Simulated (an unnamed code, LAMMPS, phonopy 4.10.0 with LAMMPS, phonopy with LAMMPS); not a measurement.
# MgAl4 (I4/mmm): what fitted potentials make of the phonons, part 2 of 3

Aim: how well do published interatomic potentials give the phonons of MgAl4 (I4/mmm)?

unnamed code; DFT LDA, scalar-relativistic, plane waves, PAW (first level; the others are named where they enter).

So far. Step 2 (A first look): No gap opens on this mesh, so smearing is kept; the start stands at 26 GPa. Step 5 (Tight relaxation): The pressure is down to 2.5e-4 GPa, small enough for phonons.

The structure was built from a prototype and need not be the compound's stable phase.

### 6. Linear response in the unnamed code

Linear response needs no supercell and no finite shift, so it serves as the reference.

input.yaml reads:

```yaml
crystal:
  lattice:
    - [-2.0292061704, 2.0292061704, 5.7975592418]
    - [2.0292061704, -2.0292061704, 5.7975592418]
    - [2.0292061704, 2.0292061704, -5.7975592418]
  atoms:
    - { symbol: Mg, position: [0.0, 0.0, 0.0] }
    - { symbol: Al, position: [0.3933219674, 0.3933219674, 0.0] }
    - { symbol: Al, position: [0.6066780326, 0.6066780326, 0.0] }
    - { symbol: Al, position: [0.75, 0.25, 0.5] }
    - { symbol: Al, position: [0.25, 0.75, 0.5] }
kpoints:
  mp_grid: { grid: [10, 10, 10] }
hamiltonian:
  xc: lda
scf:
  occupations: { method: fermi_dirac, width: 0.1 }
output:
  eigenvalues: true
phonons:
  method: dfpt
  qmesh: [2, 2, 2]
  temperatures: { t_max: 1000, t_step: 50 }
  qpath:
    path:
      - [[0.0, 0.0, 0.0], [0.0, 0.0, 0.5], [0.25, 0.25, 0.25], [0.0, 0.5, 0.0], [0.0, 0.0, 0.0], [0.5, 0.5, -0.5], [0.28062682, 0.71937318, -0.28062682]]
      - [[-0.28062682, 0.28062682, 0.28062682], [0.0, 0.0, 0.0]]
      - [[0.0, 0.0, 0.5], [-0.06125365, 0.06125365, 0.5]]
      - [[0.5, 0.5, -0.06125365], [0.5, 0.5, -0.5]]
    npoints: 12
```

Run with:

```sh
dft run input.yaml --threads 2 --pin off --max-ram 5120MiB --backend cpu --events-out ev --progress --plain --runs-dir out
```

Numbers of over 12 decimals in the logs are rounded to 6 here.

What it wrote:

```text
Warning: phonons: the dynamical matrix that this run interpolates holds no multipole term above the dipole-dipole one, and a site of this crystal is no centre of inversion, so its interpolated transverse optical and acoustic branches and sound speeds can stay off near Gamma, and the density of states and the thermodynamics with them. What a run solves at a wave vector of phonons.qpoints, Gamma apart, where the deck admits one, is free of this, and under fd what a larger phonons.supercell samples
[...]
Crystal: 5 atoms, lattice volume = 95.490 Å³
Basis set: ecut = 420 eV, 1871 PW (Γ), exchange–correlation on 90×90×90 points (8 copies of the dense FFT grid, shifted against one another)
Bands: 16, of which v1, the nominal top of the filled ones, is band 11 counted from 1 (10 counted from 0)
Symmetry: 16 space group operations
k-points: 102 of 1000
[...]
SCF iter   1: F=—  HF=-3952.546646 eV  |F-HF|=—  |Δ(HF+E_count)|=         —  Δρ=4.09e-3  dr2=1.19e-2  ethr=1.77e-3  ⟨swp⟩=6.3  Hψ=9760  notcnv=0
[...]
SCF iter   9: F=-3952.540755 eV  HF=-3952.540755 eV  |F-HF|=9.09e-13  |Δ(HF+E_count)|=  3.18e-12  Δρ=2.77e-8  dr2=5.33e-13  ethr=1.00e-12  ⟨swp⟩=5.1  Hψ=6409  notcnv=0
SCF 1 converged in 9 iterations: F = -3952.540755 eV  dr2 = 5.33e-13
[...]
SCF iter   3: F=-3952.540755 eV  HF=-3952.540755 eV  |F-HF|=5.46e-12  |Δ(HF+E_count)|=  2.73e-12  Δρ=7.30e-8  dr2=1.94e-12  ethr=1.00e-12  ⟨swp⟩=2.0  Hψ=2828  notcnv=0
SCF 2 converged in 3 iterations: F = -3952.540755 eV  dr2 = 1.94e-12
phonons: the bands overlap, so this run is a metal and interpolates without the dipole-dipole term. If the crystal is really an insulator or semiconductor, its LO-TO splitting is missing
NSCF: frozen V_eff on 102 k-points
[...]
DFPT response loops at q = (0, 0, 0) (fractional): preconditioner auto → Kerker (q_TF=auto, 2.136 Å⁻¹) (partly filled bands, converged f_vac=0.000); β = 1.00, the filter's whole step (`scf.mixing.beta` (0.50) is not read by the response loops under this deck's `scf.mixing.preconditioner`; to damp them name `kerker` or `kerker_dos`, under which they read `scf.mixing.beta`, and type it under 1.00, their step now; both keys bind the ground state too); Broyden in place of MSR1
[...]
SCF converged after 9 iterations
Free energy (F): -3952.540755 eV
[...]
Internal energy: -3952.466576 eV  (E = F + TS)
E sigma→0 (E₀):  -3952.503666 eV
Entropy (-TS):   -0.074179 eV (-14.836 meV/atom)
Fermi energy:    6.453783 eV
[...]
--- Band table (eV; the first three rows and the last of 102) ---
  k-point 0: bands = [... 7 lower, 4.8233, 4.8233, 6.2807, 6.5731, 6.5731, 6.7865, 7.8149, 8.1664, ... 1 higher]
  k-point 1: bands = [... 7 lower, 3.8752, 4.1077, 5.6080, 5.6767, 7.5273, 7.8553, 9.0662, 9.2486, ... 1 higher]
  k-point 2: bands = [... 7 lower, 2.7424, 3.2863, 4.5092, 4.5607, 7.7117, 9.5326, 9.7463, 10.5038, ... 1 higher]
  k-point 101: bands = [... 7 lower, 4.4477, 4.9797, 5.8233, 6.4303, 6.8386, 8.6056, 8.6056, 9.0813, ... 1 higher]
--- Phonons (Γ-DFPT): 6 representative perturbations + reference (Σ response iterations 18) ---
  ASR residual: 2.464e-5 → 0.000e0 eV/Å²; symmetrization residual: 7.345e-6 eV/Å²
  ASR residual per site (eV/Å²): 1.73e-5 1.00e-5 1.00e-5 2.46e-5 2.46e-5
  Γ frequencies (cm⁻¹): 0.00 0.00 0.00 92.45 112.07 112.07 136.78 136.78 213.44 277.65 277.65 318.49 318.93 318.93 422.39
--- Phonons (arbitrary-q DFPT): 4 irreducible q on the 2×2×2 mesh ---
  q = [0.0000, 0.0000, 0.0000] (star 1, of the zone-centre solve; hermiticity 1.29e-6, symmetrization 5.26e-14): -0.00 0.00 0.00 92.45 112.07 112.07 136.78 136.78 213.44 277.65 277.65 318.49 318.93 318.93 422.39
  q = [0.0000, 0.0000, -0.5000] (star 2, 6 solved perturbations in 1359 linear systems a pass and spin channel, the states on 282 of 1000 k-point pairs; hermiticity 1.09e-6, symmetrization 5.93e-13): -74.80 44.78 78.40 110.70 143.41 152.06 195.38 196.80 209.43 234.52 246.99 297.59 309.40 334.81 426.46
  q = [0.0000, -0.5000, 0.0000] (star 4, 9 solved perturbations on 282 of 1000 k-point pairs; hermiticity 7.42e-7, symmetrization 2.43e-13): 33.32 63.07 81.16 97.25 127.12 127.14 131.46 180.01 229.91 274.65 279.64 296.37 297.61 320.43 426.63
[...]
sum rule: each row above includes the acoustic sum rule's correction from the zone centre's row sums; it moved no ω² by more than (0.50 cm⁻¹)²
  mesh force constants: q→R imaginary residual 8.52e-18; ASR residual 2.464e-5 → 0.000e0 eV/Å²; symmetrization residual 3.553e-15 eV/Å²
  interpolated dispersion: 112 rows × 15 modes
  density of states and harmonic sums: on the 16×16×22 q-mesh, interpolated from the force constants of a 2×2×2 supercell (no non-analytic term)
  largest difference from the sums on the solved wave vectors: F 1.37e-2 eV, S 2.23e-5 and C_V 4.82e-6 eV/K
  zero-point energy: 0.181327 eV/cell   skipped modes (ω ≤ 0): 994, of them read as no rigid motion or as one in doubt: 991 (6.744e-1 modes/cell left out, lowest -74.80 cm⁻¹)   left out of the sums: 4.50e-2 of the cell's modes: C_V's classical limit lies that fraction below 3 k_B per atom; for a crystal, a wire or a layer, F and S can be off by more, and a phonons.interpolated_qmesh denser along its periods is the remedy for the sampling
```

Elapsed: 9.1 min, on 2 threads of Arm Neoverse V2, shared host; peak memory 1.3 GiB.

Numbers from this step:

```
sum-rule residual before enforcement                               : 2.46e-5 eV/Å²
lowest frequency on the path                                       : -74.80 cm⁻¹
share of modes beyond 3i cm⁻¹ on the dense interpolated mesh       : 0.0444
highest optical zone-centre mode (no LO-TO term)                   : 422.4 cm⁻¹
lowest optical zone-centre mode                                    : 92.45 cm⁻¹
lowest mode on the q mesh (acoustic ones at the zone centre apart) : -74.8 cm⁻¹
```

Frequencies (cm⁻¹) at each irreducible wavevector; negative means imaginary. Frequencies by wavevector:

```tsv
q (fractions)	star	mode 1	mode 2	mode 3	mode 4	mode 13	mode 14	mode 15
0 0 0	1	0	0	0	92.45	318.9	318.9	422.4
0 0 -0.5	2	-74.8	44.78	78.4	110.7	309.4	334.8	426.5
0 -0.5 0	4	33.32	63.07	81.16	97.25	297.6	320.4	426.6
-0.5 -0.5 -0.5	1	45.2	45.2	74.6	74.6	316.2	316.2	421.4
```

No LO-TO term; unit eigenvectors of the mass-weighted matrix. Modes at Γ, with each element's share of the kinetic energy:

```tsv
mode	frequency (cm⁻¹)	Mg %	Al %
1	0.0	18	82
2	0.0	18	82
3	0.0	18	82
4	92.4	82	18
5	112.1	0	100
6	112.1	0	100
7	136.8	78	22
8	136.8	78	22
9	213.4	0	100
10	277.6	4	96
11	277.6	4	96
12	318.5	0	100
13	318.9	0	100
14	318.9	0	100
15	422.4	0	100
```

Displacements in mode 4 (92.4 cm⁻¹), the largest set to 1:
```
Mg1  0.00  0.00  1.00
Al2  0.00  0.00 -0.22
Al3  0.00  0.00 -0.22
Al4  0.00  0.00 -0.23
Al5  0.00  0.00 -0.23
```

Displacements in mode 11 (277.6 cm⁻¹), the largest set to 1:
```
Mg1 -0.10 -0.37  0.00
Al2  0.27  1.00  0.00
Al3  0.27  1.00  0.00
Al4 -0.23 -0.83  0.00
Al5 -0.23 -0.83  0.00
```

The lowest mode on the 2×2×2 mesh, acoustic ones at Γ apart, is imaginary, 75i cm⁻¹.

### 7. Relaxing the cell, LAMMPS MEAM (Jelinek, AlSiMgCuFe)

A level has its own equilibrium cell, which is sought here. A fitted potential has no electrons, so forces cost next to nothing and the supercell can be larger; its curvature is only as good as its fit.

This step: MEAM (Jelinek, AlSiMgCuFe) interatomic potential (LAMMPS 22 Jul 2025).

relax.py reads:

```python
import os
import numpy as np
from ase.io import read, write
from ase.calculators.lammpslib import LAMMPSlib
from ase.constraints import FixSymmetry
from ase.optimize import BFGS
from ase.filters import FrechetCellFilter

def calculator(label):
    return LAMMPSlib(lmpcmds=['pair_style meam', 'pair_coeff * * library.meam AlS SiS MgS CuS FeS AlSiMgCuFe.meam MgS AlS'],
                     atom_types={'Mg': 1, 'Al': 2}, lammps_header=['units metal', 'atom_style atomic', 'atom_modify map array sort 0 0'], log_file=label + '.lammps', keep_alive=True)

atoms = read('POSCAR')
atoms.set_constraint(FixSymmetry(atoms, symprec=1e-3))
atoms.calc = calculator('relax')
opt = BFGS(FrechetCellFilter(atoms), trajectory='relax.traj')
if not opt.run(fmax=0.002, steps=80):
    raise RuntimeError('relaxation not converged')
print('cell', atoms.cell.cellpar().round(4), 'volume per atom', round(atoms.get_volume() / len(atoms), 4))
```

POSCAR reads:

```
Mg Al
 1.0000000000000000
    -2.0292061704033504    2.0292061704033504    5.7975592417771118
     2.0292061704033504   -2.0292061704033504    5.7975592417771118
     2.0292061704033504    2.0292061704033504   -5.7975592417771118
 Mg  Al 
   1   4
Direct
 -0.0000000000000000 -0.0000000000000000  0.0000000000000000
  0.3933219673771352  0.3933219673771352 -0.0000000000000000
  0.6066780326228648  0.6066780326228647  0.0000000000000000
  0.7499999999999999  0.2499999999999999  0.5000000000000000
  0.2500000000000000  0.7500000000000000  0.5000000000000000
```

Run with:

```sh
python relax.py
```

What it wrote:

```text
[clock times left out]
Step          Energy          fmax
BFGS:    0      -12.955197        1.949871
BFGS:    1      -13.009347        1.857530
BFGS:    2      -13.318932        1.296453
BFGS:    3      -13.525937        0.831757
BFGS:    4      -13.656725        0.606719
BFGS:    5      -13.730044        0.687295
[...]
BFGS:   14      -14.104753        0.063886
BFGS:   15      -14.105846        0.006034
BFGS:   16      -14.105855        0.000661
cell [  7.8491   7.8491   7.8491 152.568  152.568   39.1845] volume per atom 20.4905
```

The steps of the relaxation:

```tsv
step	energy less that of the first step (eV)	largest force (eV/Å)	volume (Å³)
1	0.0000	0.2089	95.49
2	-0.0541	0.0939	96.08
3	-0.3637	0.3725	100.30
4	-0.5707	0.5371	104.56
5	-0.7015	0.5351	108.76
6	-0.7748	0.4284	112.75
7	-0.8090	0.3125	114.61
8	-0.8583	0.1306	115.53
9	-0.9400	0.1935	114.33
10	-1.0145	0.5232	110.18
11	-1.0581	0.6286	106.08
12	-1.0847	0.4988	103.83
13	-1.1117	0.2766	102.16
14	-1.1373	0.0765	101.39
15	-1.1496	0.0033	101.90
16	-1.1506	0.0015	102.39
17	-1.1507	0.0005	102.45
```

```tsv
cell as run	before	after	change
a (Å)	6.469	7.849	+21.3 %
b (Å)	6.469	7.849	+21.3 %
c (Å)	6.469	7.849	+21.3 %
α (°)	143.44	152.57	+6.4 %
β (°)	143.44	152.57	+6.4 %
γ (°)	52.67	39.18	-25.6 %
volume (Å³/atom)	19.10	20.49	+7.3 %
```

The atoms that moved most (Å, as changes of fractional coordinates times the final cell):

```tsv
atom	dx	dy	dz	length
Al3	0.000	0.000	-0.060	0.060
Al2	0.000	0.000	0.060	0.060
```

The relaxed structure:

```cif
data_structure
_symmetry_space_group_name_H-M 'P 1'
_symmetry_Int_Tables_number 1
_cell_length_a 7.8491
_cell_length_b 7.8491
_cell_length_c 7.8491
_cell_angle_alpha 152.568
_cell_angle_beta 152.568
_cell_angle_gamma 39.184
_cell_volume 102.45
loop_
_atom_site_label
_atom_site_type_symbol
_atom_site_fract_x
_atom_site_fract_y
_atom_site_fract_z
_atom_site_occupancy
Mg1 Mg 0.00000 0.00000 0.00000 1
Al2 Al 0.39736 0.39736 0.00000 1
Al3 Al 0.60264 0.60264 0.00000 1
Al4 Al 0.75000 0.25000 0.50000 1
Al5 Al 0.25000 0.75000 0.50000 1
```

Numbers from this step:

- volume per atom: 20.49 Å³

Its volume is 7.3 % above that of the first level.

### 8. Displaced cells, LAMMPS MEAM (Jelinek, AlSiMgCuFe) (own cell)

Moving one atom of a 2×2×2 supercell by 0.02 Å and reading all forces gives a row of force constants; symmetry keeps the number of cells small.

forces.py reads:

```python
import os
import numpy as np
from ase.io import read, write
from ase.calculators.lammpslib import LAMMPSlib
from glob import glob

def calculator(label):
    return LAMMPSlib(lmpcmds=['pair_style meam', 'pair_coeff * * library.meam AlS SiS MgS CuS FeS AlSiMgCuFe.meam MgS AlS'],
                     atom_types={'Mg': 1, 'Al': 2}, lammps_header=['units metal', 'atom_style atomic', 'atom_modify map array sort 0 0'], log_file=label + '.lammps', keep_alive=True)

forces = []
for name in sorted(glob('POSCAR-*')):
    atoms = read(name, format='vasp')
    atoms.calc = calculator(name.replace('POSCAR', 'disp'))
    forces.append(atoms.get_forces())
    print(name, 'energy', round(atoms.get_potential_energy(), 6), 'eV  largest force', round(float(abs(forces[-1]).max()), 5), 'eV/A', flush=True)
np.save('forces.npy', np.array(forces))
```

POSCAR reads:

```
Mg Al
 1.0000000000000000
    -1.8611058000000034    1.8611058000000029    7.3946868999999982
     1.8611058000000009   -1.8611058000000016    7.3946868999999973
     1.8611058000000031    1.8611058000000011   -7.3946868999999982
 Mg  Al 
   1   4
Direct
  0.0000000000000000 -0.0000000000000000  0.0000000000000000
  0.3973594000000000  0.3973594000000000  0.0000000000000000
  0.6026406000000000  0.6026406000000000  0.0000000000000000
  0.7500000000000001  0.2500000000000000  0.5000000000000000
  0.2500000000000000  0.7500000000000000  0.5000000000000000
```

displace.py reads:

```python
import phonopy
from phonopy.interface.calculator import read_crystal_structure, write_supercells_with_displacements

cell, info = read_crystal_structure('POSCAR', interface_mode='vasp')
ph = phonopy.Phonopy(cell, supercell_matrix=[2, 2, 2], primitive_matrix='P')
ph.generate_displacements(distance=0.02)
write_supercells_with_displacements('vasp', ph.supercell, ph.supercells_with_displacements)
ph.save('phonopy_disp.yaml')
print(len(ph.supercells_with_displacements), 'displaced supercells of', len(ph.supercell), 'atoms')
```

Run with:

```sh
python displace.py
python forces.py
```

What it wrote:

```text
POSCAR-001 energy -112.846308 eV  largest force 0.04387 eV/A
POSCAR-002 energy -112.845891 eV  largest force 0.09506 eV/A
POSCAR-003 energy -112.845866 eV  largest force 0.09703 eV/A
POSCAR-004 energy -112.846123 eV  largest force 0.06051 eV/A
```

The largest force components lie between 0.044 and 0.097 eV/Å.

### 9. Force constants by phonopy, LAMMPS MEAM (Jelinek, AlSiMgCuFe) (own cell)

Forces over shifts give the constants, symmetry fills in the rest, and the drift of the forces is removed so that the acoustic modes vanish at Γ. Only wavevectors that fit the supercell are exact.

phonons.py reads:

```python
import numpy as np
import phonopy

ph = phonopy.load('phonopy_disp.yaml', produce_fc=False, is_nac=False)
f = np.load('forces.npy')
ph.forces = f - f.mean(axis=1, keepdims=True)
ph.produce_force_constants()
ph.symmetrize_force_constants()
ph.run_mesh([2, 2, 2], is_gamma_center=True)
for q, w, x in zip(ph.mesh.qpoints, ph.mesh.weights, ph.mesh.frequencies):
    print('q', np.round(q, 4), 'weight', w, 'THz', np.round(x, 3))
ph.run_mesh([15, 15, 15], is_gamma_center=True)
ph.run_thermal_properties(temperatures=[100, 300], cutoff_frequency=0.05)
for t, F, S, C in zip(*ph.thermal_properties.thermal_properties):
    print(f'T {t:.0f} K  F {F:.3f} kJ/mol  S {S:.3f} J/K/mol  Cv {C:.3f} J/K/mol')
```

Run with:

```sh
python phonons.py
```

What it wrote:

```text
q [0. 0. 0.] weight 1 THz [-0.     0.     0.     2.577  2.577  4.525  4.525  4.915  6.269  7.129
  7.129  7.629  8.075 11.607 11.607]
q [-0.5  0.   0. ] weight 4 THz [2.917 3.034 3.991 4.28  4.369 4.686 5.806 5.887 6.142 6.166 6.397 6.445
 7.876 7.897 9.804]
q [-0.5  0.5  0. ] weight 2 THz [ 2.706  2.971  3.333  4.032  4.239  4.239  4.54   5.423  6.429  6.781
  7.127  8.856  9.179 11.776 11.845]
q [ 0.5  0.5 -0.5] weight 1 THz [ 1.683  1.683  2.424  2.424  3.439  3.88   4.078  4.078  6.269  6.709
  7.214  7.214  8.699 11.631 11.631]
T 100 K  F 15.700 kJ/mol  S 43.530 J/K/mol  Cv 67.603 J/K/mol
T 300 K  F -4.423 kJ/mol  S 146.945 J/K/mol  Cv 112.019 J/K/mol
```

Worked out from the results:

```
share of modes beyond 3i cm⁻¹ on the dense interpolated mesh       : 0.0212
lowest frequency on the path                                       : -84.24 cm⁻¹
highest optical zone-centre mode (no LO-TO term)                   : 387.2 cm⁻¹
lowest optical zone-centre mode                                    : 85.97 cm⁻¹
lowest mode on the q mesh (acoustic ones at the zone centre apart) : 56.15 cm⁻¹
```

No LO-TO term; unit eigenvectors of the mass-weighted matrix. The modes at Γ (shares of kinetic energy by element, %):

```tsv
mode	frequency (cm⁻¹)	Mg %	Al %
1	0.0	18	82
2	0.0	18	82
3	0.0	18	82
4	86.0	16	84
5	86.0	16	84
6	150.9	0	100
7	150.9	0	100
8	163.9	79	21
9	209.1	0	100
10	237.8	65	35
11	237.8	65	35
12	254.5	0	100
13	269.4	3	97
14	387.2	0	100
15	387.2	0	100
```

Frequencies (cm⁻¹) at each irreducible wavevector; negative means imaginary. Frequencies by wavevector:

```tsv
q (fractions)	star	mode 1	mode 2	mode 3	mode 4	mode 13	mode 14	mode 15
0 0 0	1	0	0	0	85.97	269.4	387.2	387.2
-0.5 0 0	4	97.29	101.2	133.1	142.8	262.7	263.4	327
-0.5 0.5 0	2	90.25	99.1	111.2	134.5	306.2	392.8	395.1
0.5 0.5 -0.5	1	56.15	56.15	80.87	80.87	290.2	388	388
```

Phonopy, no LO-TO term. The phonon branches at the labelled points (cm⁻¹):

```tsv
point	branch 1	branch 2	branch 3	branch 4	branch 12	branch 13	branch 14	branch 15
Γ	0	0	0	86	254	269	387	387
halfway	-80	88	90	122	266	273	297	370
X	90	99	111	134	295	306	393	395
halfway	91	97	116	131	297	305	393	395
P	93	93	124	124	301	301	393	395
halfway	93	94	108	115	263	304	344	350
N	97	101	133	143	215	263	263	327
halfway	70	74	102	110	244	298	333	349
Γ	0	0	0	86	254	269	387	387
halfway	36	36	66	84	239	283	388	388
M	56	56	81	81	241	290	388	388
halfway	77	78	81	107	229	302	340	354
S	94	103	132	143	223	255	272	327
jump to S0	94	103	132	143	223	255	272	327
halfway	76	78	103	113	245	300	326	345
Γ	0	0	0	86	254	269	387	387
jump to X	90	99	111	134	295	306	393	395
halfway	90	99	111	134	295	306	392	395
R	91	99	110	132	295	305	390	394
jump to G	91	99	110	132	295	305	390	394
halfway	-81	92	97	100	259	283	292	372
M	56	56	81	81	241	290	388	388
```

The phonon density of states has structure finer than the step of the table below, so its rows give means over 20 cm⁻¹, whole bins alone (the curve runs from -94.2 to 417 cm⁻¹). Peaks (cm⁻¹: height): Al 95.5: 0.0921, 146.9: 0.0676, 182.3: 0.0507, 208.0: 0.0594, 294.8: 0.0259, 371.9: 0.0293; Mg 114.8: 0.0136, 156.5: 0.0128, 208.0: 0.0235, 301.2: 0.0218.

Phonopy on the run's constants, 15x15x21 mesh, Gaussian sigma 3.7 cm-1. Table of phonon density of states by wavenumber; means over each step; values in 1/cm⁻¹/cell:

```tsv
wavenumber (cm⁻¹)	Al	Mg
-80	0.00414	1.9e-5
-60	0.00533	4.2e-5
-40	0.00357	5.9e-5
-20	0.00235	6.1e-5
0	7.4e-4	4.5e-5
20	0.00283	2.0e-4
40	0.00606	5.0e-4
60	0.0101	0.00102
80	0.0322	0.00454
100	0.0702	0.0121
120	0.0450	0.0112
140	0.0588	0.00500
160	0.0389	0.0108
180	0.0402	0.0103
200	0.0473	0.0211
220	0.0534	0.0173
240	0.0448	0.0140
260	0.0166	0.00780
280	0.0177	0.00922
300	0.0237	0.0174
320	0.0158	0.00626
340	0.0150	9.5e-4
360	0.0210	1.1e-4
380	0.0219	4.5e-5
400	0.00241	1.7e-6
```

The thermal lines of the log leave the imaginary modes out and are not taken as results.

The top of the spectrum, reached at another wavevector, goes from 427 cm⁻¹ in the first level to 395 cm⁻¹, in a cell 7.3 % larger, which alone would push it that way. The imaginary modes of the first level are gone. Between the solved points the interpolation dips to 84i cm⁻¹, which a larger supercell would have to confirm.

(Part 2 of 3 ends here.)

[Host names and launcher messages were left out of these logs when they were recorded.]

[Logs are printed without paths, hosts, clocks, repeated set-up lines and the standing remarks that a program may print on its own settings, such as how far it seeks lower states.]

[Hosts, paths, dates, database ids (printed as entryN), source tags and the programs' standing remarks are cut or masked in the printed files.]
